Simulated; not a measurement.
# Ionisation potential and electron affinity of WS2/WSe2 (heterobilayer)

How far do hybrids and GW move each band edge of WS2/WSe2 (heterobilayer) on an absolute scale?

Main program and level: unnamed code; density functionals and G0W0, plane waves, PAW, Coulomb interaction cut off across the vacuum.

## Step 1: Starting point

The cell holds 6 atoms: 2 W, 2 S and 2 Se. Cell: a = 3.219 Å, b = 3.219 Å, c = 42.100 Å, α = 90.0°, β = 90.0°, γ = 120.0°. Regions: layer 1 (WS2), 3 atoms (1 W and 2 S); layer 2 (WSe2), 3 atoms (1 W and 2 Se). Vacuum lies along c.

The structure was relaxed with PBE-D3(BJ). In the band run's own cell and settings the largest force is 0.12 eV/Å. The runs that relaxed it are not among those shown. Spin-orbit coupling is left out unless a step names it. The default PAW set here is soft_2. Its files were made with PBE. The Coulomb interaction is cut off across the vacuum.

## Step 2: PBE, 9×9×1 mesh

Levels along a band path, at the cheap level, show where the edges lie and whether the meshes to come will hold them.

This step: DFT, PBE, plane waves, PAW.

Input file input.yaml:

```yaml
crystal:
  lattice:
    - [3.2186971181, 0.0, 0.0]
    - [-1.6093485591, 2.7874734714, 0.0]
    - [0.0, 0.0, 42.1]
  atoms:
    - { symbol: W, position: [0.3333333333, 0.6666666667, 0.424600387] }
    - { symbol: S, position: [0.6666666667, 0.3333333333, 0.4614592014] }
    - { symbol: S, position: [0.6666666667, 0.3333333333, 0.3876700967] }
    - { symbol: W, position: [0.6666666667, 0.3333333333, 0.571715632] }
    - { symbol: Se, position: [0.0, 0.0, 0.6123299033] }
    - { symbol: Se, position: [0.0, 0.0, 0.5311489158] }
  periodic: [true, true, false]
kpoints:
  mp_grid: { grid: [9, 9, 1] }
  band_path:
    path:
      - [0, 0, 0]
      - [0.5, 0, 0]
      - [0.3333333333333, 0.3333333333333, 0]
      - [0, 0, 0]
    npoints: 10
hamiltonian:
  xc: pbe
scf:
  occupations: { method: fermi_dirac, width: 0.02 }
  n_extra_bands: 6
output:
  eigenvalues: true
  forces: true
  stress: true
  write_density: true
  write_potential: true
  elf: true
  volumetric_format: npy
```

Run with:

```bash
$ dft run input.yaml --threads 3 --pin off --max-ram 92160MiB --backend cuda --events-out ev --progress --plain --runs-dir out --devices 1 --max-vram 13GiB  # rebuilt from the run's record
```

Numbers of over 12 decimals in the logs are rounded to 6 here.

Log:

```text
scf.n_extra_bands = 6 over 36 filled bands (N_el = 72.0): the run solves 42 bands
GPUs: using 1 of 1 available (devices: 1).
Engine: dft, x86_64-unknown-linux-gnu
Pseudopotentials: kind: paw
Pseudopotential: W, paw, valence charge 14, recommended cutoff 420 eV (normal), W.paw
Pseudopotential: S, paw, valence charge 6, recommended cutoff 420 eV (normal), S.paw
Pseudopotential: Se, paw, valence charge 16, recommended cutoff 420 eV (normal), Se.paw
Functional definition: PBE
  parameter kappa = 0.804
  parameter beta = 0.066725
  exchange = pbe_x(kappa = kappa, mu = beta*pi^2/3)
  correlation = pbe_c(beta = beta)
device memory: the entry about to start is reckoned to put 6.1 GiB on a device that reports 37.1 GiB free (of which the cap on the GPU budget leaves the run 13.0 GiB)
GPU FFT provider: cuFFT
GPU libraries: cuBLAS 13.8.2, cuFFT 12.4.0, cuSOLVER 12.3.4
Crystal: 6 atoms, lattice volume = 377.723 Å³
Basis set: ecut = 420 eV, 7497 PW (Γ), exchange–correlation on 48×48×576 points (8 copies of the dense FFT grid, shifted against one another)
Bands: 42, of which v1, the nominal top of the filled ones, is band 36 counted from 1 (35 counted from 0)
Symmetry: 6 space group operations
Space group: P3m1 (ITA 156), of the structure as read, at distance tolerance 7.2e-5 Å
k-points: 12 of 81 (time reversal used)
Non-local potential: W, projectors of the file, l = 0: 3, l = 1: 2, l = 2: 2, l = 3: 1
Non-local potential: S, projectors of the file, l = 0: 2, l = 1: 2, l = 2: 2
Non-local potential: Se, projectors of the file, l = 0: 2, l = 1: 2, l = 2: 3, l = 3: 1
PAW form: soft (Blöchl's): semilocal exchange-correlation on the pseudo side does not see the compensation charge
PAW one-centre angular grid: W, 590 points (default); XC on 64 Gauss nodes
PAW one-centre angular grid: S, 110 points (default); XC on 64 Gauss nodes
PAW one-centre angular grid: Se, 590 points (default); XC on 64 Gauss nodes
Initial density: superposition of atomic densities (neutral atoms: chi_scale 0, normalization atom), corrected by the library's trained network
Initial wavefunctions: pseudopotential atomic-orbital guess
GPU buffer pool allocated for 165888 grid points (all kernels)
GPU transforms: local potential and band sums: pruned to the plane-wave sphere, on 24×24×288
Functional: x = pbe(κ = 0.804, μ = 0.219515), c = pbe(β = 0.066725)
SCF iter   1: F=—  HF=-33515.912907 eV  |F-HF|=—  |Δ(HF+E_count)|=         —  Δρ=2.83e-3  dr2=5.25e-2  ethr=1.77e-3  ⟨swp⟩=13.9  Hψ=3064  notcnv=0
preconditioner: auto → Resta (q_TF=auto, 2.070 Å⁻¹)  ε∞=3.0  [insulator: Δε(μ)=1.035 eV  Ē_g=8.171 eV  σ=0.020 eV  W_gap=1.00  n_scr=26 (ndim 8)  ℏωp=11.5 eV  f_vac=0.691  D(μ)=0.00/eV (n_scr^D=0)  ε∞_Penn≈3.0  vacuum switching on, ρ_ref=4.8e-3 e/Å³]
SCF iter   2: F=—  HF=-33515.924342 eV  |F-HF|=—  |Δ(HF+E_count)|=   1.14e-2  Δρ=1.87e-3  dr2=6.27e-2  ethr=7.29e-5  ⟨swp⟩=4.1  Hψ=1267  notcnv=0  defer=16
SCF iter   3: F=—  HF=-33515.921767 eV  |F-HF|=—  |Δ(HF+E_count)|=   2.57e-3  Δρ=1.10e-3  dr2=5.49e-3  ethr=7.29e-5  ⟨swp⟩=3.2  Hψ=820  notcnv=0  defer=16
SCF iter   4: F=—  HF=-33515.924167 eV  |F-HF|=—  |Δ(HF+E_count)|=   2.40e-3  Δρ=5.04e-4  dr2=2.73e-3  ethr=7.63e-6  ⟨swp⟩=3.6  Hψ=989  notcnv=0  defer=16
SCF iter   5: F=—  HF=-33515.924019 eV  |F-HF|=—  |Δ(HF+E_count)|=   1.48e-4  Δρ=1.08e-4  dr2=5.19e-5  ethr=3.79e-6  ⟨swp⟩=2.8  Hψ=772  notcnv=0  defer=16
SCF iter   6: F=—  HF=-33515.924459 eV  |F-HF|=—  |Δ(HF+E_count)|=   4.40e-4  Δρ=5.82e-5  dr2=2.81e-5  ethr=7.21e-8  ⟨swp⟩=3.5  Hψ=1132  notcnv=0  defer=16
SCF iter   7: F=—  HF=-33515.924462 eV  |F-HF|=—  |Δ(HF+E_count)|=   2.07e-6  Δρ=2.18e-5  dr2=6.85e-6  ethr=3.91e-8  ⟨swp⟩=3.0  Hψ=820  notcnv=0  defer=16
SCF iter   8: F=—  HF=-33515.924462 eV  |F-HF|=—  |Δ(HF+E_count)|=   3.37e-7  Δρ=9.19e-6  dr2=6.59e-7  ethr=9.51e-9  ⟨swp⟩=3.2  Hψ=813  notcnv=0  defer=16
SCF iter   9: F=—  HF=-33515.924462 eV  |F-HF|=—  |Δ(HF+E_count)|=   1.57e-7  Δρ=6.67e-6  dr2=4.24e-7  ethr=9.15e-10  ⟨swp⟩=3.3  Hψ=1045  notcnv=0  defer=16
SCF iter  10: F=-33515.924462 eV  HF=-33515.924462 eV  |F-HF|=3.22e-8  |Δ(HF+E_count)|=   5.08e-8  Δρ=1.88e-6  dr2=2.37e-8  ethr=1.39e-10  ⟨swp⟩=24.8  Hψ=6100  notcnv=0
SCF 1 converged in 10 iterations: F = -33515.924462 eV  dr2 = 2.37e-8
[...]
device memory: the entry about to start is reckoned to put 4.1 GiB on a device that reports 40.9 GiB free (of which the cap on the GPU budget leaves the run 13.0 GiB)
NSCF: frozen V_eff on 31 k-points
WARN: The output density's exchange-correlation potential varies sharply where the density is thin. Do not read a vacuum level from v_tot or v_xc, or from such a field of the output density. On a cell that repeats whose density bears no net charge and no dipole along the vacuum's axis use v_es (v_loc + v_h of the components); under efield.dipole_correction with no amplitude use v_es + v_field, which holds any externa [...]
SCF converged after 10 iterations
Free energy (F): -33515.924462 eV
Harris-Foulkes:  -33515.924462 eV  (|F-HF|=3.22e-8)
Internal energy: -33515.924462 eV  (E = F + TS)
E sigma→0 (E₀):  -33515.924462 eV
Fermi energy:    -4.545848 eV
--- Per-component energies (eV) ---
  E_band       = -2279.214420
  E_kinetic    = 1356.209632
  E_local      = -360890.320902  (includes V_loc(G=0)·N_el)
  E_nonlocal   = -1132.661051
  E_hartree    = 179531.254548
  E_xc         = -938.880603
  E_vxc        = -852.067229  (∫ρ·V_xc dr)
  E_paw        = -22148.551841  (= ΣΔE_a)
  E_vpaw       = 177.177429  (= ΣTr[D̂ρ^β])
  E_aug_tail   = -0.001318  (compensation charges beyond the density's cutoff)
  E_ewald      = 170707.027073
  E_smearing   = -0.000000  (= −TS)
  E_closure    = -0.000000  (closes the sum)
  Σ components = -33515.924462   (vs F -33515.924462, Δ=0.00e0)
--- Forces (eV/Å), atoms counted from 1 ---
  atom   1  W     -0.00000000    -0.00000000    -0.08830372
  atom   2  S      0.00000000     0.00000000    -0.02901037
  atom   3  S      0.00000000     0.00000000    -0.12102966
  atom   4  W     -0.00000000    -0.00000000     0.08461650
  atom   5  Se     0.00000000    -0.00000000     0.12397924
  atom   6  Se     0.00000000     0.00000000     0.02973568
  max |Σ_I F_I| component: 1.23e-5 eV/Å
--- 2D stress c σ (N/m, compression-positive) ---
        4.345633      -0.000000       0.000000
       -0.000000       4.345633       0.000000
        0.000000       0.000000       0.000000
  P = ½ c Tr σ = 4.3456 N/m
--- Band table (eV; the first three rows and the last of 12) ---
  k-point 0: bands = [... 32 lower, -6.0511, -6.0511, -5.8587, -5.0497, -2.8998, -2.8998, -2.6970, -2.6970, ... 2 higher]
  k-point 1: bands = [... 32 lower, -6.3778, -6.1667, -5.8802, -5.3312, -3.0334, -2.9609, -2.8710, -2.5493, ... 2 higher]
  k-point 2: bands = [... 32 lower, -6.6625, -6.5376, -6.2761, -6.0108, -3.4473, -3.1579, -3.0287, -2.6434, ... 2 higher]
  k-point 11: bands = [... 32 lower, -7.8749, -7.6753, -5.6908, -5.0818, -4.0349, -3.1139, -2.5175, -2.3534, ... 2 higher]
```

The job ended after 10 s (1 × NVIDIA H100 80GB HBM3 (shared by 6 runs) with 3 threads of AMD EPYC 7R13 (Zen 3), shared host; peak memory 1.1 GiB; 14 s of CPU time).

Numbers from this step:

```yaml
filled_bands: 36
gap: 1.015 eV
valence_top_at: Γ
conduction_bottom_at: K
least_direct_gap: 1.047 eV
cell_height: 42.1 Å
thickness_between_outer_atoms: 9.458 Å
ionisation_potential_top_face: 4.959 eV
electron_affinity_top_face: 3.944 eV
```

The gap is indirect, with the least direct gap 0.03 eV higher.

The planar mean of the electrostatic potential energy by height above the sheet's middle:

height above the sheet's middle (Å), planar mean of the electrostatic potential energy (eV) and a bar from the least value:
```
      -11        0.1 ##############################
      -10        0.1 ##############################
       -9        0.1 ##############################
       -8        0.1 ##############################
       -7        0.0 ##############################
       -6       -0.8 #############################
       -5      -11.9 ##############
       -4      -12.7 #############
       -3      -21.9 
       -2      -13.2 ############
       -1       -7.1 ####################
        0       -1.4 ############################
        1       -9.7 #################
        2      -10.9 ###############
        3      -21.9 
        4      -10.9 ###############
        5       -9.8 ################
        6       -1.3 ############################
        7       -0.2 ##############################
        8       -0.1 ##############################
        9       -0.1 ##############################
       10       -0.1 ##############################
       11       -0.1 ##############################
```

## Step 3: HSE06, 9×9×1 mesh

The screened hybrid is the usual rung above semilocal functionals: a quarter of exact exchange, cut off beyond a few ångström.

This step: DFT, HSE06, plane waves, PAW.

Changes to input.yaml since step 2:

```diff
@@ -16,12 +16,8 @@
   band_path:
-    path:
-      - [0, 0, 0]
-      - [0.5, 0, 0]
-      - [0.3333333333333, 0.3333333333333, 0]
-      - [0, 0, 0]
-    npoints: 10
+    path: [[0.0, 0.0, 0.0], [0.5, 0.0, 0.0], [0.3333333333, 0.3333333333, 0.0]]
+    npoints: 1
 hamiltonian:
-  xc: pbe
+  xc: hse06
 scf:
-  occupations: { method: fermi_dirac, width: 0.02 }
+  occupations: { method: fixed }
   n_extra_bands: 6
@@ -29,7 +25 @@
   eigenvalues: true
-  forces: true
-  stress: true
-  write_density: true
-  write_potential: true
-  elf: true
-  volumetric_format: npy
```

Log:

```text
[...]
GPUs: using 1 of 1 available (devices: 1).
[...]
davidson cushion auto → on  (no smearing: the cushion is to keep the highest requested band from converging to the state above it; pin scf.eigensolver.cushion to override)
[...]
GPU FFT provider: cuFFT
GPU libraries: cuBLAS 13.8.2, cuFFT 12.4.0, cuSOLVER 12.3.4
Crystal: 6 atoms, lattice volume = 377.723 Å³
Basis set: ecut = 420 eV, 7497 PW (Γ)
Bands: 42, of which v1, the nominal top of the filled ones, is band 36 counted from 1 (35 counted from 0)
Symmetry: 6 space group operations
[...]
k-points: 12 of 81 (time reversal used)
[...]
GPU buffer pool allocated for 165888 grid points (all kernels)
[...]
SCF iter   1: F=—  HF=-33515.915869 eV  |F-HF|=—  |Δ(HF+E_count)|=         —  Δρ=3.65e-3  dr2=9.23e-2  ethr=1.77e-3  ⟨swp⟩=8.4  Hψ=2395  notcnv=0
[...]
NSCF: frozen V_eff on 3 k-points
hybrid SCF converged: 2 outer / 15 inner (+8 warm-up), last move |dexx| = 2.56e-6 eV, tail = 1.86e-7 eV
Stability not checked: this state was not tested for a lower state beside it, because the functional holds exact exchange (a hybrid, or Hartree-Fock), whose exchange loop this test does not read (fock_operator; see scf.lower_state_search)
Free energy (F): -33521.931336 eV
Frozen-core exchange: fock
[...]
Internal energy: -33521.931336 eV  (E = F + TS)
E sigma→0 (E₀):  -33521.931336 eV
Fermi energy:    -5.442394 eV
[...]
--- Band table (eV; the first three rows and the last of 12) ---
  k-point 0: bands = [... 32 lower, -6.5542, -6.5542, -6.3205, -5.4424, -2.6090, -2.6090, -2.4374, -2.4374, ... 2 higher]
  k-point 1: bands = [... 32 lower, -6.9209, -6.7230, -6.3587, -5.7569, -2.7926, -2.6810, -2.6338, -2.2257, ... 2 higher]
  k-point 2: bands = [... 32 lower, -7.3022, -7.1631, -6.8169, -6.5082, -3.2636, -2.9496, -2.8032, -2.3369, ... 2 higher]
  k-point 11: bands = [... 32 lower, -8.7072, -8.4238, -6.1049, -5.4549, -4.0013, -2.9634, -2.2317, -2.0009, ... 2 higher]
  the weakly bound empty levels are not read free of the cell's end (exact_exchange)
```

Wall time 43 s (1 × NVIDIA H100 80GB HBM3 (shared by 6 runs) with 3 threads); peak memory 2.1 GiB; 74 s of CPU time.

Numbers from this step:

| Quantity | Value |
| --- | --- |
| gap | 1.441 eV |
| valence top at | Γ |
| conduction bottom at | K |
| least direct gap | 1.454 eV |
| cell height | 42.1 Å |
| thickness between outer atoms | 9.458 Å |
| ionisation potential (top face) | 5.370 eV |
| electron affinity (top face) | 3.929 eV |
| exact-exchange fraction | 0.25 |

The gap stands +0.43 eV against PBE.

## Step 4: G0W0@PBE, 339 bands, 9×9×1 mesh

G0W0 replaces the xc potential by the self-energy, built once from these orbitals. Only a window of levels is corrected, while the sums run over the empty bands that the input names.

This step: G0W0 on PBE, plane waves, PAW.

Changes to input.yaml since step 3:

```diff
@@ -15,11 +15,11 @@
   mp_grid: { grid: [9, 9, 1] }
-  band_path:
-    path: [[0.0, 0.0, 0.0], [0.5, 0.0, 0.0], [0.3333333333, 0.3333333333, 0.0]]
-    npoints: 1
 hamiltonian:
-  xc: hse06
+  xc: pbe
 scf:
   occupations: { method: fixed }
-  n_extra_bands: 6
-output:
-  eigenvalues: true
+gw:
+  n_empty_bands: 303
+  ecut_chi: 50
+  qp_bands: [v2, c2]
+  qp_kpoints: band_edges
+  screening: { model: contour_deformation }
```

Log:

```text
GPUs: using 1 of 1 available (devices: 1).
[...]
GPU FFT provider: cuFFT
GPU libraries: cuBLAS 13.8.2, cuFFT 12.4.0, cuSOLVER 12.3.4
Crystal: 6 atoms, lattice volume = 377.723 Å³
Basis set: ecut = 420 eV, 7497 PW (Γ)
Bands: 44, of which v1, the nominal top of the filled ones, is band 36 counted from 1 (35 counted from 0)
Symmetry: 6 space group operations
[...]
k-points: 12 of 81 (time reversal used)
[...]
1    38     -2.9608   -13.7905    -3.7440   -18.3106  0.7481    -2.1686    -2.1848  root
[...]
11    35     -5.6907   -18.8602     0.6683   -18.2948  0.7482    -5.5879    -5.5877  root
    11    36     -5.0818   -18.3627     0.7364   -17.6795  0.7502    -5.0286    -5.0286  root
    11    37     -4.0348   -15.7805    -3.1881   -19.7042  0.7488    -3.2878    -3.2992  root
    11    38     -3.1139   -15.7521    -3.4999   -19.9700  0.7462    -2.3840    -2.3958  root
[key lines of the parts left out:]
SCF converged after 10 iterations
Free energy (F): -33515.924547 eV
Fermi energy:    -5.049577 eV
```

The job ended after 81 s (1 × NVIDIA H100 80GB HBM3 (shared by 6 runs) with 3 threads; peak memory 2 GiB; 2.3 min of CPU time).

Numbers from this step:

- bands summed: 339
- plane waves in the screening matrix: 283
- G0W0 gap on the mesh: 1.633 eV
- k of the valence top: 0, 0, 0
- k of the conduction bottom: 0.3333, 0.3333, 0
- starting gap on the mesh: 1.015 eV
- least direct G0W0 gap on the computed points: 1.729 eV

The gap on the mesh goes from 1.01 eV to 1.63 eV, a correction of +0.62 eV. Between the two edge states, bare exchange in place of the xc potential would open the gap by 4.70 eV, and correlation takes back 4.08 eV.

## Step 5: G0W0@PBE, 768 bands, 9×9×1 mesh

Another rung: the empty bands reach about as high as the screening cutoff, so the two stay in balance.

Changes to input.yaml since step 4:

```diff
@@ -19,5 +19,6 @@
   occupations: { method: fixed }
+  convergence: { dr2_threshold: 1.0e-10 }
 gw:
-  n_empty_bands: 303
-  ecut_chi: 50
+  n_empty_bands: 732
+  ecut_chi: 90.0
   qp_bands: [v2, c2]
```

Log:

```text
GPUs: using 1 of 1 available (devices: 1).
[...]
GPU FFT provider: cuFFT
GPU libraries: cuBLAS 13.8.2, cuFFT 12.4.0, cuSOLVER 12.3.4
Crystal: 6 atoms, lattice volume = 377.723 Å³
Basis set: ecut = 420 eV, 7497 PW (Γ)
Bands: 44, of which v1, the nominal top of the filled ones, is band 36 counted from 1 (35 counted from 0)
Symmetry: 6 space group operations
[...]
k-points: 12 of 81 (time reversal used)
[...]
1    38     -2.9604   -13.7905    -4.0288   -18.3106  0.7422    -2.4633    -2.4691  root
[...]
11    35     -5.6903   -18.8602     0.3837   -18.2948  0.7427    -5.8725    -5.8720  root
    11    36     -5.0813   -18.3627     0.4559   -17.6795  0.7453    -5.3094    -5.3086  root
    11    37     -4.0344   -15.7805    -3.4850   -19.7042  0.7421    -3.5921    -3.5957  root
    11    38     -3.1134   -15.7520    -3.8047   -19.9700  0.7395    -2.6966    -2.7001  root
[key lines of the parts left out:]
SCF converged after 14 iterations
Free energy (F): -33515.924547 eV
Fermi energy:    -5.049129 eV
```

It took 3 min on 1 × NVIDIA H100 80GB HBM3 (shared by 6 runs) with 3 threads; peak memory 3.7 GiB.

This step gave:

```yaml
bands_summed: 768
plane_waves_in_the_screening_matrix: 791
g0w0_gap_on_the_mesh: 1.652 eV
k_of_the_valence_top: 0, 0, 0
k_of_the_conduction_bottom: 0.3333, 0.3333, 0
starting_gap_on_the_mesh: 1.015 eV
least_direct_g0w0_gap_on_the_computed_points: 1.713 eV
```

Against the run with 9×9×1 mesh, 303 empty bands, screening to 50 eV, the gap moves by +0.018 eV.

## Step 6: Edges on one scale

Energies in eV below the vacuum level of the top face. Times are wall times on 1 × NVIDIA H100 80GB HBM3 (shared by 6 runs) with 3 threads of AMD EPYC 7R13 (Zen 3), shared host, good to a factor of about two.

```tsv
level	mesh	ionisation potential	electron affinity	difference	time
PBE	9×9×1	4.96	3.94	1.01	10 s
HSE06	9×9×1	5.37	3.93	1.44	43 s
G0W0@PBE, 339 bands	9×9×1	4.84	3.21	1.63	81 s
G0W0@PBE, 768 bands	9×9×1	5.16	3.51	1.65	3 min
```

## Step 7: Summary of results

```
PBE                                           : IP 4.96 eV, EA 3.94 eV
HSE06                                         : IP 5.37 eV, EA 3.93 eV
G0W0@PBE, 768 bands (short of the band limit) : IP 5.16 eV, EA 3.51 eV
estimated G0W0 limit                          : IP 5.41 eV, EA 3.74 eV
known limits                                  : not at the basis limit; coarse mesh for a sheet; no spin-orbit coupling
```

In words: From 339 to 768 bands the ionisation potential grows by +0.32 eV while the gap changes by +0.02 eV. A line in one over the bands estimates limits of 5.41 eV and 3.74 eV. Against PBE, G0W0 at that limit moves the valence edge by −0.45 eV and the conduction edge by +0.20 eV. The sheet has a dipole: the vacuum levels of its two faces differ (by 0.18 eV in one of the runs), so the bottom face's values shift. Absolute G0W0 levels, the valence edge above all, usually converge more slowly with bands than the gap, and all values hold for this one mesh. The mesh in the plane is coarse for a sheet; gap and any exciton binding can still move on denser ones. The many-body steps are scalar-relativistic: spin-orbit coupling is not in them.

[Paths, hosts, dates, memory and timing lines, banners, echoed tables and standing remarks are left out of the program output.]

[Logs are printed without paths, hosts, clocks, repeated set-up lines and the standing remarks that a program may print on its own settings, such as how far it seeks lower states.]

[Runs of the session that timed out or met a known fault of the program may be left out.]

[Cells called generated may have been cut or substituted from an entry of the Crystallography Open Database or the Materials Project.]

[Hosts, paths, dates, database ids (printed as entryN), source tags and the programs' standing remarks are cut or masked in the printed files.]
